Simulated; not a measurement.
# The stack of 1T-SnSe2 under Ga2Se2, shifted by two thirds of the diagonal between two gates, part 2 of 3

How do the bands of the stack of 1T-SnSe2 under Ga2Se2, shifted by two thirds of the diagonal follow a displacement field between two gates?

Plane-wave DFT, PBE-D3(BJ), built-in PAW (the session's first sound run).

So far. Step 2 (Relaxation): The lattice constant a goes from 3.846 to 3.800 Å.

## (3) Gated layer, displacement field 0, start network

The slab is cut off from its images along the normal. Two sheets of opposite charge stand for the gates, so the stack stays neutral in a displacement field; barriers ahead of the sheets keep electrons from leaking to them. The uncharged case sets the zero.

The cell differs from the one that the last finished run ended in (c 50.580 → 50.840 Å).

input.yaml reads:

```yaml
crystal:
  lattice:
    - [3.7997727291, 0.0, 0.0]
    - [-1.8998863646, 3.290699712, 0.0]
    - [0.0, 0.0, 50.840090062]
  atoms:
    - { symbol: Se, position: [0.6666666667, 0.3333333333, 0.3914233821] }
    - { symbol: Sn, position: [0.0, 0.0, 0.4230196493] }
    - { symbol: Se, position: [0.3333333333, 0.6666666667, 0.454619227] }
    - { symbol: Se, position: [0.0, 0.0, 0.514614416] }
    - { symbol: Ga, position: [0.6666666667, 0.3333333333, 0.5374933737] }
    - { symbol: Ga, position: [0.6666666667, 0.3333333333, 0.5856128724] }
    - { symbol: Se, position: [0.0, 0.0, 0.6085766179] }
  periodic: [true, true, false]
  symmetry: { detect: true }
kpoints:
  mp_grid: { grid: [24, 24, 1] }
  band_path:
    path: [[0, 0, 0], [0.5, 0, 0], [0.33333333, 0.33333333, 0], [0, 0, 0]]
    npoints: 16
hamiltonian:
  xc: pbe
  dispersion: d3bj
scf:
  occupations: { method: fermi_dirac, width: 0.02585 }
  convergence: { dr2_threshold: 1.0e-10 }
output:
  forces: true
  eigenvalues: true
  dos: { projected: true, e_range: [-3, 3], de: 0.01 }
  write_potential: true
  write_density: true
  volumetric_format: npy
  elf: true
external_charges:
  - { charge: 0, barrier: 10, axis: 3, height: 35.44, sigma: 0.25 }
  - { charge: 0, barrier: 10, axis: 3, height: 15.4, sigma: 0.25 }
```

Command:

```
> dft run input.yaml --threads 4 --pin off --max-ram 12288MiB --backend cpu --events-out ev --progress --plain --runs-dir out
```

Numbers of over 12 decimals in the logs are rounded to 6 here.

The program printed:

```text
[...]
Crystal: 7 atoms, lattice volume = 635.700 Å³
Basis set: ecut = 420 eV, 12445 PW (Γ), exchange–correlation on 54×54×720 points (8 copies of the dense FFT grid, shifted against one another)
Bands: 63, of which v1, the nominal top of the filled ones, is band 52 counted from 1 (51 counted from 0)
Symmetry: 6 space group operations
[...]
k-points: 61 of 576 (time reversal used)
[...]
SCF iter   1: F=—  HF=-35471.820794 eV  |F-HF|=—  |Δ(HF+E_count)|=         —  Δρ=1.00e-3  dr2=4.19e-2  ethr=1.77e-3  ⟨swp⟩=14.4  Hψ=23838  notcnv=0  defer=48
[...]
SCF iter  16: F=-35471.808527 eV  HF=-35471.808527 eV  |F-HF|=4.07e-10  |Δ(HF+E_count)|=  2.69e-10  Δρ=2.10e-8  dr2=1.32e-11  ethr=1.00e-12  ⟨swp⟩=6.9  Hψ=19940  notcnv=0
SCF 1 converged in 16 iterations: F = -35471.808527 eV  dr2 = 1.32e-11
[...]
NSCF: frozen V_eff on 49 k-points
WARN: The output density's exchange-correlation potential varies sharply where the density is thin. Do not read a vacuum level from v_tot or v_xc, or from such a field of the output density. On a cell that repeats whose density bears no net charge and no dipole along the vacuum's axis use v_es (v_loc + v_h of the components); under efield.dipole_correction with no amplitude use v_es + v_field, which holds any externa [...]
SCF converged after 16 iterations
Free energy (F): -35471.808527 eV
[...]
Internal energy: -35471.808522 eV  (E = F + TS)
E sigma→0 (E₀):  -35471.808524 eV
Entropy (-TS):   -0.000005 eV (-0.001 meV/atom)
Fermi energy:    -5.378303 eV
[...]
--- Forces (eV/Å), atoms and charges each counted from 1 ---
  atom   1  Se    -0.00000000     0.00000000    -0.00071999
  atom   2  Sn    -0.00000000     0.00000000     0.00159000
  atom   3  Se     0.00000000    -0.00000000    -0.00125093
  atom   4  Se     0.00000000    -0.00000000    -0.00147543
  atom   5  Ga    -0.00000000     0.00000000     0.00213721
  atom   6  Ga    -0.00000000     0.00000000    -0.00033640
  atom   7  Se     0.00000000    -0.00000000    -0.00000713
  external charge   1     0.00000000     0.00000000     0.00045946
  external charge   2     0.00000000     0.00000000    -0.00039707
  max |Σ_I F_I| component, the external charges' with the atoms': 2.83e-7 eV/Å
--- Band table (eV; the first three rows and the last of 61) ---
  k-point 0: bands = [... 48 lower, -6.3148, -5.9759, -5.9759, -5.7913, -4.2914, -3.5877, -2.9538, -2.7079, ... 7 higher]
  k-point 1: bands = [... 48 lower, -6.3500, -6.0902, -5.9516, -5.7241, -4.1463, -3.4944, -2.8267, -2.5767, ... 7 higher]
  k-point 2: bands = [... 48 lower, -6.4311, -6.3785, -5.9174, -5.6524, -3.8504, -3.2763, -2.5315, -2.2765, ... 7 higher]
  k-point 60: bands = [... 48 lower, -7.3960, -7.2407, -6.9012, -6.8550, -4.1183, -3.1846, -2.5519, -1.1424, ... 7 higher]
```

Elapsed: 2.4 min, on 4 threads of Arm Neoverse V2, shared host; peak memory 2.6 GiB.

The column dr2 measures how far the density is from self-consistency, as an energy; F and HF (Harris–Foulkes) agree once it is small.

This step gave:

```yaml
gap_along_the_path: 0.4354 eV
smallest_direct_gap_along_the_path: 1.100 eV
gap_the_smaller_of_path_and_mesh: 0.4354 eV
potential_beyond_the_upper_barrier_and_gate_less_the_barrier_from_the_fermi_level: 5.368 eV
```

Running mean over a fixed 2.7 Å (it still follows the layers) of the planar mean; beyond a gate it holds the 10 eV model barrier. Table of electron's electrostatic potential energy less the Fermi level by z:

| z (Å) | electron's electrostatic potential energy less the Fermi level (eV) |
| --- | --- |
| 4 | 15.4 |
| 6 | 15.4 |
| 8 | 15.4 |
| 10 | 15.4 |
| 12 | 15.4 |
| 14 | 15.1 |
| 16 | 8.15 |
| 18 | 4.41 |
| 20 | -1.78 |
| 22 | -3.23 |
| 24 | 0.953 |
| 26 | -1.89 |
| 28 | -1.67 |
| 30 | -3.15 |
| 32 | 1.77 |
| 34 | 5.56 |
| 36 | 12.5 |
| 38 | 15.4 |
| 40 | 15.4 |
| 42 | 15.4 |
| 44 | 15.4 |
| 46 | 15.4 |

The density of states has structure finer than the step of the table below, so its rows give means over 0.1 eV, whole bins alone (the curve runs from -3 to 2.19 eV). Peaks (eV: height): -2.49: 8.10, -2.26: 8.27, -2.13: 16.1, -1.57: 8.66, -1.39: 9.88, -1.21: 11.1, -1.11: 8.13.

Density of states against energy, zero at the Fermi level of the run, which the smearing sets inside the gap; means over each step:

```
energy (eV)  density of states (states/eV a cell)
       -2.9                                  5.02
       -2.8                                  5.80
       -2.7                                  4.81
       -2.6                                  4.44
       -2.5                                  5.89
       -2.4                                  5.84
       -2.3                                  6.93
       -2.2                                  6.27
       -2.1                                  8.60
       -2.0                                  5.32
       -1.9                                  3.99
       -1.8                                  5.23
       -1.7                                  6.00
       -1.6                                  6.58
       -1.5                                  6.31
       -1.4                                  8.05
       -1.3                                  5.66
       -1.2                                  7.41
       -1.1                                  6.43
       -1.0                                  4.88
       -0.9                                  4.28
       -0.8                                  3.08
       -0.7                                  2.67
       -0.6                                  3.10
       -0.5                                  1.20
       -0.4                                  1.29
       -0.3                                  2.77
       -0.2                                 0.576
       -0.1                                     0
        0.0                                     0
        0.1                                     0
        0.2                                 0.229
        0.3                                 0.660
        0.4                                 0.656
        0.5                                 0.718
        0.6                                 0.755
        0.7                                 0.812
        0.8                                 0.896
        0.9                                 0.983
        1.0                                  1.15
        1.1                                  1.40
        1.2                                  2.43
        1.3                                  2.49
        1.4                                  1.48
        1.5                                  1.28
        1.6                                  1.20
        1.7                                  1.48
        1.8                                  1.45
        1.9                                  1.48
        2.0                                  2.19
        2.1                                  2.22
```

Projected DOS per atom over height of the atomic layer and energy from the Fermi level. Layers: Se Sn Se Se Ga Ga Se from below.

Ten even steps from '0' (0.00 states/eV) to '9' (2.27 states/eV), each cell a mean:
```
0001221
1110000
1210000
2220000
2220000
1110000
1110000
0100000
0000000
0000000
0002002
2021001
4041000
7072002
8084113
8094215
5044225
2024116
4139129
3127227
3124114
4244124
```
Columns: height of the atomic layer (Å) from 19.9 to 30.9 (not evenly spaced); rows upwards: energy from the Fermi level (eV) from -2.98 to 2.17.

Electronic bands along the path, in eV, zero at the Fermi level of the run, which the smearing sets inside the gap:

```csv
point,band 49,band 50,band 51,band 52,band 53,band 54,band 55,band 56
Γ,-0.94,-0.60,-0.60,-0.41,1.09,1.79,2.42,2.67
halfway,-1.61,-1.41,-0.65,-0.51,1.29,2.35,2.53,3.70
M,-2.13,-1.82,-1.22,-0.91,0.19,1.81,1.89,3.50
halfway,-2.05,-1.83,-1.45,-1.22,0.96,2.45,2.54,3.97
K,-2.02,-1.86,-1.52,-1.48,1.26,2.19,2.83,4.24
halfway,-2.00,-1.49,-1.11,-0.55,1.63,2.99,3.03,3.88
Γ,-0.94,-0.60,-0.60,-0.41,1.09,1.79,2.42,2.67
```

Electrostatic potential energy in the ca plane at fractional y = 0.333, with atoms of Se and Ga within 0.2 Å of it. With pseudopotentials it is smooth inside the atoms' cores, unlike the true potential.

Ten even steps from '0' (-26 eV) to '9' (10 eV), each cell a mean:
```
99999999877777777653235555566666676666543345
99999999877777776520102566666666777665410014
99999999877777776412320466666667777665200002
99999999877777776402320466666667777665200002
99999999877777776520101566666666777665400014
99999999877777777653224555566666676666542245
99999999877777777666555544555566676665555566
99999999877777777766665433454456666654556666
99999999877777777766665433454456666654456666
99999999877777777666655544555566666655555566
```
Columns run along c (16.0 Å, from fractional 0.25 to 0.56 of the cell; values clipped at the 3rd and 97th percentile), rows up along a (3.8 Å). Atoms in or near the plane, at fractional coordinates: Se at (0.39, 0.67), Ga at (0.54, 0.67).

ELF in the ca plane at fractional y = 0.333, with atoms of Se and Ga within 0.2 Å of it. It is the smooth field of the valence electrons, not physical close to the nuclei.

Ten even steps from '0' (0.00) to '9' (0.86), each cell a mean:
```
88888753223444210024554333564323455431000000
99878863111111000012332123574212232100000000
99635874100000000001221002574100221000000000
99624874100000000001221002574110221000000000
99877873101111000001222113574211222100000000
89988753223443210024553223564323454321000000
45666532346776520146776432232235677654200000
01122222347888620267776521000135777775310000
00112222347888620267776521000135777776310000
35565432346777520156776432222235677664210000
```
Columns run along c (16.0 Å, from fractional 0.37 to 0.68 of the cell), rows up along a (3.8 Å). Atoms in or near the plane, at fractional coordinates: Se at (0.39, 0.67), Ga at (0.54, 0.67), Ga at (0.59, 0.67).

Valence density in the ca plane at fractional y = 0.333, with atoms of Se and Ga within 0.2 Å of it. It is the smooth field of the valence electrons, not physical close to the nuclei.

Values in e/Å³, 6 rows by 16 columns, each cell a mean:
```
 0  1  0  0  0  0  0  0  1  0  0  1  0  0  0  0
 3 14  0  0  0  0  0  0 14  2  4 12  0  0  0  0
 2  8  0  0  0  0  0  0  8  1  2  7  0  0  0  0
 0  1  0  0  0  0  0  0  0  0  0  0  0  0  0  0
 0  0  0  0  0  0  0  0  0  0  0  0  0  0  0  0
 0  0  0  0  0  0  0  0  0  0  0  0  0  0  0  0
```
Columns run along c (16.0 Å, from fractional 0.37 to 0.68 of the cell), rows up along a (3.8 Å). Atoms in or near the plane, at fractional coordinates: Se at (0.39, 0.67), Ga at (0.54, 0.67), Ga at (0.59, 0.67).

The gap, the smaller of path and mesh, is 0.435 eV.

## (4) Gated layer, displacement field 0.905 V/nm

Changes to input.yaml since step 3:

```diff
@@ -29,3 +29,2 @@
   eigenvalues: true
-  dos: { projected: true, e_range: [-3, 3], de: 0.01 }
   write_potential: true
@@ -33,5 +32,6 @@
   volumetric_format: npy
-  elf: true
 external_charges:
   - { charge: 0, barrier: 10, axis: 3, height: 35.44, sigma: 0.25 }
+  - { charge: -0.006252, axis: 3, height: 36.94, sigma: 0.5 }
   - { charge: 0, barrier: 10, axis: 3, height: 15.4, sigma: 0.25 }
+  - { charge: 0.006252, axis: 3, height: 13.9, sigma: 0.5 }
```

The program printed:

```text
[...]
Crystal: 7 atoms, lattice volume = 635.700 Å³
Basis set: ecut = 420 eV, 12445 PW (Γ), exchange–correlation on 54×54×720 points (8 copies of the dense FFT grid, shifted against one another)
Bands: 63, of which v1, the nominal top of the filled ones, is band 52 counted from 1 (51 counted from 0)
Symmetry: 6 space group operations
[...]
k-points: 61 of 576 (time reversal used)
[...]
SCF iter  18: F=-35471.805746 eV  HF=-35471.805746 eV  |F-HF|=2.33e-10  |Δ(HF+E_count)|=  1.24e-10  Δρ=2.32e-8  dr2=7.13e-12  ethr=1.00e-12  ⟨swp⟩=22.2  Hψ=28308  notcnv=0
SCF 1 converged in 18 iterations: F = -35471.805746 eV  dr2 = 7.13e-12
[...]
SCF converged after 18 iterations
Free energy (F): -35471.805746 eV
[...]
Internal energy: -35471.805727 eV  (E = F + TS)
E sigma→0 (E₀):  -35471.805737 eV
Entropy (-TS):   -0.000019 eV (-0.003 meV/atom)
Fermi energy:    -5.386850 eV
[...]
--- Forces (eV/Å), atoms and charges each counted from 1 ---
  atom   1  Se    -0.00000000     0.00000000    -0.01350280
  atom   2  Sn     0.00000000     0.00000000     0.02514045
  atom   3  Se     0.00000000    -0.00000000    -0.01178164
  atom   4  Se     0.00000000    -0.00000000    -0.01355026
  atom   5  Ga    -0.00000000     0.00000000     0.01380394
  atom   6  Ga    -0.00000000     0.00000000     0.01319451
  atom   7  Se     0.00000000    -0.00000000    -0.01327016
  external charge   1     0.00000000     0.00000000     0.00041001
  external charge   2     0.00000000     0.00000000    -0.00028286
  external charge   3     0.00000000     0.00000000    -0.00044357
  external charge   4     0.00000000     0.00000000     0.00028280
  max |Σ_I F_I| component, the external charges' with the atoms': 4.25e-7 eV/Å
--- Band table (eV; the first three rows and the last of 61) ---
  k-point 0: bands = [... 48 lower, -6.2854, -6.0213, -6.0213, -5.7642, -4.3052, -3.5783, -2.9164, -2.7519, ... 7 higher]
  k-point 1: bands = [... 48 lower, -6.3130, -6.1346, -5.9972, -5.6979, -4.1651, -3.4808, -2.7890, -2.6212, ... 7 higher]
  k-point 2: bands = [... 48 lower, -6.4211, -6.3897, -5.9631, -5.6244, -3.8814, -3.2519, -2.4935, -2.3219, ... 7 higher]
  k-point 60: bands = [... 48 lower, -7.3633, -7.1998, -6.9432, -6.9003, -4.1639, -3.1470, -2.5164, -1.1050, ... 7 higher]
```

It took 2.3 min on 4 threads; peak memory 2.2 GiB; 9.1 min of CPU time.

This step gave:

| Item | Value |
| --- | --- |
| gap along the path | 0.3627 eV |
| gap, the smaller of path and mesh | 0.3627 eV |
| potential beyond the upper barrier and gate, less the barrier, from the Fermi level | 5.868 eV |

The electronic bands at the labelled points (eV, zero at the Fermi level of the run, which the smearing sets inside the gap):

```csv
point,band 49,band 50,band 51,band 52,band 53,band 54,band 55,band 56
Γ,-0.90,-0.63,-0.63,-0.38,1.08,1.81,2.47,2.63
halfway,-1.56,-1.43,-0.69,-0.47,1.25,2.39,2.58,3.66
M,-2.08,-1.79,-1.23,-0.94,0.16,1.85,1.94,3.47
halfway,-2.02,-1.79,-1.48,-1.25,0.93,2.50,2.58,4.00
K,-1.98,-1.81,-1.56,-1.51,1.22,2.24,2.87,4.28
halfway,-2.03,-1.52,-1.13,-0.52,1.60,3.04,3.08,3.92
Γ,-0.90,-0.63,-0.63,-0.38,1.08,1.81,2.47,2.63
```

The gap, the smaller of path and mesh, is 0.363 eV.

## (5) Gated layer, displacement field 1.81 V/nm

Changes to input.yaml since step 4:

```diff
@@ -34,4 +34,4 @@
   - { charge: 0, barrier: 10, axis: 3, height: 35.44, sigma: 0.25 }
-  - { charge: -0.006252, axis: 3, height: 36.94, sigma: 0.5 }
+  - { charge: -0.012504, axis: 3, height: 36.94, sigma: 0.5 }
   - { charge: 0, barrier: 10, axis: 3, height: 15.4, sigma: 0.25 }
-  - { charge: 0.006252, axis: 3, height: 13.9, sigma: 0.5 }
+  - { charge: 0.012504, axis: 3, height: 13.9, sigma: 0.5 }
```

The program printed:

```text
[...]
Crystal: 7 atoms, lattice volume = 635.700 Å³
Basis set: ecut = 420 eV, 12445 PW (Γ), exchange–correlation on 54×54×720 points (8 copies of the dense FFT grid, shifted against one another)
Bands: 63, of which v1, the nominal top of the filled ones, is band 52 counted from 1 (51 counted from 0)
Symmetry: 6 space group operations
[...]
k-points: 61 of 576 (time reversal used)
[...]
--- Band table (eV; the first three rows and the last of 61) ---
  k-point 0: bands = [... 48 lower, -6.2439, -6.0660, -6.0660, -5.7390, -4.3233, -3.5671, -2.8805, -2.7957, ... 7 higher]
  k-point 1: bands = [... 48 lower, -6.2705, -6.1792, -6.0422, -5.6729, -4.1884, -3.4654, -2.7531, -2.6654, ... 7 higher]
  k-point 2: bands = [... 48 lower, -6.4633, -6.3467, -6.0085, -5.5974, -3.9159, -3.2268, -2.4577, -2.3668, ... 7 higher]
  k-point 60: bands = [... 48 lower, -7.3351, -7.1598, -6.9853, -6.9434, -4.2097, -3.1115, -2.4833, -1.0697, ... 7 higher]
[key lines of the parts left out:]
SCF converged after 15 iterations
Free energy (F): -35471.797140 eV
Fermi energy:    -5.395706 eV
```

Elapsed: 2.3 min, on 4 threads; peak memory 2.2 GiB.

The electronic bands at the labelled points (eV, zero at the Fermi level of the run, which the smearing sets inside the gap):

```
  point  band 49  band 50  band 51  band 52  band 53  band 54  band 55  band 56
      Γ    -0.85    -0.67    -0.67    -0.34     1.07     1.83     2.52     2.60
halfway    -1.51    -1.45    -0.73    -0.43     1.22     2.44     2.62     3.62
      M    -2.03    -1.75    -1.25    -0.98     0.12     1.89     1.99     3.44
halfway    -1.99    -1.76    -1.50    -1.27     0.89     2.54     2.62     4.01
      K    -1.94    -1.76    -1.59    -1.55     1.19     2.28     2.91     4.33
halfway    -2.04    -1.55    -1.15    -0.49     1.56     3.08     3.12     3.96
      Γ    -0.85    -0.67    -0.67    -0.34     1.07     1.83     2.52     2.60
```

The gap, the smaller of path and mesh, is 0.290 eV.

## (6) Gated layer, displacement field 2.71 V/nm

Changes to input.yaml since step 5:

```diff
@@ -34,4 +34,4 @@
   - { charge: 0, barrier: 10, axis: 3, height: 35.44, sigma: 0.25 }
-  - { charge: -0.012504, axis: 3, height: 36.94, sigma: 0.5 }
+  - { charge: -0.018756, axis: 3, height: 36.94, sigma: 0.5 }
   - { charge: 0, barrier: 10, axis: 3, height: 15.4, sigma: 0.25 }
-  - { charge: 0.012504, axis: 3, height: 13.9, sigma: 0.5 }
+  - { charge: 0.018756, axis: 3, height: 13.9, sigma: 0.5 }
```

The program printed:

```text
[...]
Crystal: 7 atoms, lattice volume = 635.700 Å³
Basis set: ecut = 420 eV, 12445 PW (Γ), exchange–correlation on 54×54×720 points (8 copies of the dense FFT grid, shifted against one another)
Bands: 63, of which v1, the nominal top of the filled ones, is band 52 counted from 1 (51 counted from 0)
Symmetry: 6 space group operations
[...]
k-points: 61 of 576 (time reversal used)
[...]
--- Band table (eV; the first three rows and the last of 61) ---
  k-point 0: bands = [... 48 lower, -6.2036, -6.1075, -6.1075, -5.7166, -4.3444, -3.5553, -2.8489, -2.8361, ... 7 higher]
  k-point 1: bands = [... 48 lower, -6.2294, -6.2219, -6.0848, -5.6501, -4.2144, -3.4497, -2.7235, -2.7045, ... 7 higher]
  k-point 2: bands = [... 48 lower, -6.4996, -6.3052, -6.0519, -5.5725, -3.9517, -3.2028, -2.4319, -2.4031, ... 7 higher]
  k-point 60: bands = [... 48 lower, -7.3133, -7.1222, -7.0263, -6.9819, -4.2543, -3.0795, -2.4537, -1.0380, ... 7 higher]
[key lines of the parts left out:]
SCF converged after 14 iterations
Free energy (F): -35471.782732 eV
Fermi energy:    -5.404676 eV
```

It took 2.2 min on 4 threads; peak memory 2.2 GiB; 8.7 min of CPU time.

The electronic bands at the labelled points (eV, zero at the Fermi level of the run, which the smearing sets inside the gap):

| point | band 49 | band 50 | band 51 | band 52 | band 53 | band 54 | band 55 | band 56 |
| --- | --- | --- | --- | --- | --- | --- | --- | --- |
| Γ | -0.80 | -0.70 | -0.70 | -0.31 | 1.06 | 1.85 | 2.56 | 2.57 |
| halfway | -1.47 | -1.46 | -0.76 | -0.40 | 1.18 | 2.47 | 2.67 | 3.58 |
| M | -1.98 | -1.72 | -1.26 | -1.02 | 0.08 | 1.93 | 2.04 | 3.41 |
| halfway | -1.97 | -1.74 | -1.51 | -1.28 | 0.86 | 2.58 | 2.66 | 4.03 |
| K | -1.91 | -1.72 | -1.62 | -1.58 | 1.15 | 2.33 | 2.95 | 4.37 |
| halfway | -2.04 | -1.58 | -1.16 | -0.46 | 1.52 | 3.12 | 3.17 | 3.98 |
| Γ | -0.80 | -0.70 | -0.70 | -0.31 | 1.06 | 1.85 | 2.56 | 2.57 |

The gap, the smaller of path and mesh, is 0.220 eV.

(Part 2 of 3 ends here.)

[Logs are printed without paths, hosts, clocks, repeated set-up lines and the standing remarks that a program may print on its own settings, such as how far it seeks lower states.]

[Hosts, paths, dates, database ids (printed as entryN), source tags and the programs' standing remarks are cut or masked in the printed files.]

[Maps of the electrostatic potential energy from the program leave out the sawtooth potential of an applied field or a dipole correction, so their vacuum need not be flat; planar profiles and work functions include it.]
